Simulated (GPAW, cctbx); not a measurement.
# AgCl: deformation density and structure factors from DFT

Aim: compute the bonding part of the density of AgCl, find which reflections carry it, and see how it biases an ordinary refinement.

The structure was built from the rock-salt structure type, with a starting volume within about 10 % of a database entry's, and then relaxed; it need not be the stable form. All numbers below are calculated.

### 1. Find the equilibrium geometry

The density hangs on the geometry, so cell and atoms are relaxed first, with the symmetry held. The cutoff is set higher than for the density because stress converges slowly with plane waves.

Settings: GPAW 26.7.0, PBE, 570 eV, 4×4×4 k-points, Fermi–Dirac width 0.05 eV, BFGS to 0.03 eV/Å.

```text
cell
1.0
     0.000000000    2.850936069    2.850936069
     2.850936069    0.000000000    2.850936069
     2.850936069    2.850936069    0.000000000
Ag Cl
1 1
Direct
0.000000000 0.000000000 0.000000000
0.500000000 0.500000000 0.500000000
```

```console
$ OMP_NUM_THREADS=1 gpaw python run.py > gpaw.log
```

```text
BFGS:    0       -5.482989        0.241578
BFGS:    1       -5.485213        0.215011
BFGS:    2       -5.492549        0.014311
cell  3.9691 3.9691 3.9691  60.00 60.00 60.00
volume 44.213 A^3, largest force 0.000 eV/A, largest stress 0.10 GPa
```

After 2 steps the volume has changed by -4.6 % and the energy by -0.010 eV; the largest stress left is 0.10 GPa. It took 21 s on 1 core of Intel(R) Xeon(R) Processor @ 2.80GHz (Skylake/Cascade Lake) (shared host), peak memory 0.17 GiB.

Relaxed structure: Fm-3m (no. 225), a = 5.6131 Å, b = 5.6131 Å, c = 5.6131 Å, α = 90.00°, β = 90.00°, γ = 90.00°.

| atom | mult. | x | y | z |
| --- | --- | --- | --- | --- |
| Ag1 | 4 | 0 | 0 | 0 |
| Cl1 | 4 | 1/2 | 0 | 0 |

### 2. Density and charge transfer

X-rays see the whole electron density, so the PAW density is rebuilt with its core regions. Subtracting spherical free atoms from the same code cancels the cores and leaves the deformation density Δρ, the part due to bonding.

Settings: PBE, 450 eV, 6×6×6 k-points, Fermi–Dirac width 0.05 eV; primitive cell of 2 atoms.

```console
$ OMP_NUM_THREADS=1 gpaw python run.py > gpaw.log
```

```text
|iter:   1|       0s |   -5.642155 | -0.61 |       |
|iter:   2|       0s |   -5.608751 | -2.14 | -1.52 |
|iter:   3|       1s |   -5.478780 | -1.93 | -1.56 |
...
|iter:   6|       3s |   -5.477202c| -5.37 | -3.43 |
|iter:   7|       4s |   -5.477209c| -6.77 | -3.74 |
|iter:   8|       4s |   -5.477209c| -7.95c| -4.45c|
```

```text
grid (40, 40, 40)  electrons 64.000  moved by bonding 0.275 e
deformation density beyond 0.5 A of the nuclei: max 0.078, min -0.042 e/A^3
atom        x       y       z   Voronoi charge  moment
Ag1    0.0000  0.0000  0.0000      0.220       0.00
Cl2    0.5000  0.5000  0.5000     -0.220       0.00
mean inner potential of superposed free atoms 14.545 V
total magnetic moment 0.000 muB
```

Deformation density in a plane through the shortest contact of the Ag atom at the origin, in 0.01 e/Å³ (clipped at ±99); x from -1.6 to 4.4 Å, y from 2.4 down to -2.4 Å:

```text
  0   2   3   0   0   0   3   2   0  -3   2   9   2  -4   0   2
 -1   1   2   3   4   3   2   1  -1  -2  -3  -2  -4  -2  -1   1
 -1   0   1   2   3   2   1   0  -1  -1   0   0   0  -1  -1   0
  0  -1  -1   0   0   0  -1  -1   0   1   2   3   2   1   0  -1
  1  -1  -2  -4  -2  -3  -2  -1   1   2   3   4   3   2   1  -1
  2   0  -4   2   .   2  -3   0   2   3   0   .   0   3   2   0
  3   0  -2   .   .   .  -2   0   3   4   .   .   .   4   3   0
  2   0  -3   2   .   2  -4   0   2   3   0   .   0   3   2   0
  1  -1  -2  -3  -2  -4  -2  -1   1   2   3   4   3   2   1  -1
  0  -1  -1   0   0   0  -1  -1   0   1   2   3   2   1   0  -1
 -1   0   1   2   3   2   1   0  -1  -1   0   0   0  -1  -1   0
 -1   1   2   3   4   3   2   1  -1  -2  -4  -2  -3  -2  -1   1
  0   2   3   0   0   0   3   2   0  -4   2   9   2  -3   0   2
```

Atoms in or within 0.15 Å of the plane: Ag (0.0, 0.0), Cl (2.8, 0.0) Å. Dots mark points within about 0.45 Å of a nucleus; large values next to them are atomic features.

Cl gains most (-0.22 e) and Ag loses most (+0.22 e), as electronegativity suggests. Such charges fall far short of formal ones, since overlapping free atoms already put density on their neighbours. Along the shortest contact from the Ag atom at the map's origin, Ag–Cl at 2.81 Å, Δρ is +0.01 e/Å³ at the midpoint; the highest value on the line, +0.08, lies at the edge of the range, 0.5 Å from Ag, and is an atomic rather than a bond feature: little piles up between the atoms. Point values carry grid noise of about 0.01 e/Å³. The run needed 8 iterations, 12 s.

### 3. Structure factors

The Fourier components of Δρ, added to those of the free atoms, give the static X-ray structure factors; the Mott–Bethe relation turns them into the Fourier components V of the potential that fast electrons feel.

```text
static structure factors of the conventional cell: F in electrons, V (Mott-Bethe) in volts
   h  k  l      d  |F| table  |F| free   |F| DFT   change   |V| free  |V| DFT  change %
   1  1  1  3.2407   109.807   109.568   108.937   -0.631     2.840    3.011      6.1
   0  2  0  2.8066   208.576   208.353   208.613    0.259     9.727    9.674     -0.5
   0  2  2  1.9845   182.658   182.505   182.487   -0.018     7.502    7.504      0.0
   1  3  1  1.6924    91.992    91.768    92.068    0.300     2.096    2.073     -1.1
   2  2  2  1.6204   165.558   165.524   165.446   -0.078     6.157    6.162      0.1
   0  4  0  1.4033   153.259   153.308   153.468    0.160     5.241    5.233     -0.2
   1  3  3  1.2877    79.573    79.610    79.783    0.173     1.736    1.728     -0.4
   0  4  2  1.2551   143.898   144.001   144.055    0.054     4.573    4.571     -0.0
   2  4  2  1.1458   136.479   136.612   136.616    0.004     4.062    4.062     -0.0
   3  3  3  1.0802    71.023    71.237    71.285    0.048     1.475    1.473     -0.1
   1  5  1  1.0802    71.023    71.237    71.265    0.029     1.475    1.474     -0.1
   0  4  4  0.9923   125.336   125.472   125.460   -0.012     3.331    3.331      0.0
   1  5  3  0.9488    65.142    65.390    65.366   -0.024     1.274    1.275      0.0
   2  4  4  0.9355   120.993   121.107   121.071   -0.036     3.060    3.061      0.0
```

The largest X-ray change is -0.63 e on 111, 0.6 % of |F|. For electrons V goes as (Z − F)/g², so a change of F counts against Z − F, which is small at low angle and wherever the atoms' terms cancel: |V| of 111 moves by +6.1 % (2.84 to 3.01 V) against -0.6 % in |F|. The last three rows change by 0.04 e or less, against 0.63 e at the top: the effect is concentrated at low angle. The tabulated Hartree–Fock atoms differ from the free DFT atoms by up to 0.25 e, so the choice of reference atom matters too.

### 4. The functional ladder

The same geometry is run with other functionals, to see whether the bonding signal is larger than the spread between approximations. Free atoms are LDA for LDA and PBE otherwise, meta-GGAs and hybrids keep PBE cores; hybrids take a coarser mesh, so PBE is repeated on it.

| run | ΔF 111 (e) | ΔF 131 (e) | ΔF 020 (e) | q(Cl) (e) | moved (e) | time |
| --- | --- | --- | --- | --- | --- | --- |
| PBE | -0.631 | +0.300 | +0.259 | -0.220 | 0.275 | 12 s |
| LDA | -0.576 | +0.267 | +0.109 | -0.199 | 0.243 | 12 s |
| r2SCAN | -0.609 | +0.443 | +0.372 | -0.243 | 0.336 | 39 s |
| PBE0 4×4×4 | -0.621 | +0.452 | +0.441 | -0.247 | 0.348 | 39 min |
| PBE 4×4×4 | -0.637 | +0.303 | +0.269 | -0.222 | 0.278 | 11 s |

At the base's settings ΔF(111) spans -0.631 to -0.576 e, a spread of 9 % of the PBE value; over the three listed reflections the spread is at most 102 %, so the sign holds and the size hangs on the functional. Like for like on the coarse mesh, ΔF(111) goes from -0.637 e (PBE) to -0.621 e (PBE0), at 208 times the time; the mesh alone moves PBE by -0.006 e. The hybrid runs use crystal symmetry and a single coarse mesh, with no separate check of either. Times are from shared hosts.

### 5. Refining ordinary atoms against data with bonding

Routine crystallography fits spherical atoms. To see the bias, intensities are simulated from tabulated atoms plus the DFT change ΔF, so that bonding alone can misfit (2890 reflections of the full sphere, merged to the counts below, to 0.4 Å, 0.5 % proportional noise plus counting noise, assumed isotropic U as listed, Δρ smeared by the mean U) and refined with cctbx over different ranges.

| range | data | R1 | GooF | U Ag1 (true 0.0075) | U Cl1 (true 0.0107) | largest shift (Å) | Δρ max, min (e/Å³) |
| --- | --- | --- | --- | --- | --- | --- | --- |
| all data | 103 | 0.0017 | 1.08 | 0.0075 | 0.0107 | 0.0000 | 0.16, -0.10 |
| low resolution, d > 0.84 | 18 | 0.0015 | 1.57 | 0.0075 | 0.0106 | 0.0000 | 0.04, -0.04 |
| high order, d < 0.75 | 80 | 0.0019 | 0.97 | 0.0075 | 0.0107 | 0.0000 | 0.11, -0.10 |
| occupancies free, d > 0.7 | 26 | 0.0015 | 1.41 | 0.0075 | 0.0107 | 0.0000 | 0.05, -0.05 |

With all data GooF is 1.08, diluted by the many high-angle data; the misfit shows at low resolution; the top residual peak lies 2.43 Å from Ag and 2.43 Å from Ag. No U is off by more than 3 s.u. at low resolution. Symmetry fixes every coordinate, so the shifts are zero by construction. With Ag1 held at 1 and the scale free, the other occupancies refine to Cl1 1.001(0.002), within three s.u. of full.

### 6. Answer

Bonding moves 0.28 e in the primitive cell of AgCl and changes the structure factors of the conventional cell in the table above by at most 0.63 e (111, 0.6 %). The shortest bond, Ag–Cl, has Δρ = +0.01 e/Å³ at its midpoint. At the base's settings ΔF(111) spans -0.631 to -0.576 e, a spread of 9 % of the PBE value; over the three listed reflections the spread is at most 102 %, so the sign holds and the size hangs on the functional. With all data GooF is 1.08, diluted by the many high-angle data. Limits: static density, frozen cores, no spin–orbit coupling.

[Outputs are excerpts: Python notices, other lines and further rows are left out; steps that failed or that the build refused (PBEsol, TPSS) are not shown.]

[Logs are printed without paths, hosts, clocks, repeated set-up lines and the standing remarks that a program may print on its own settings, such as how far it seeks lower states.]
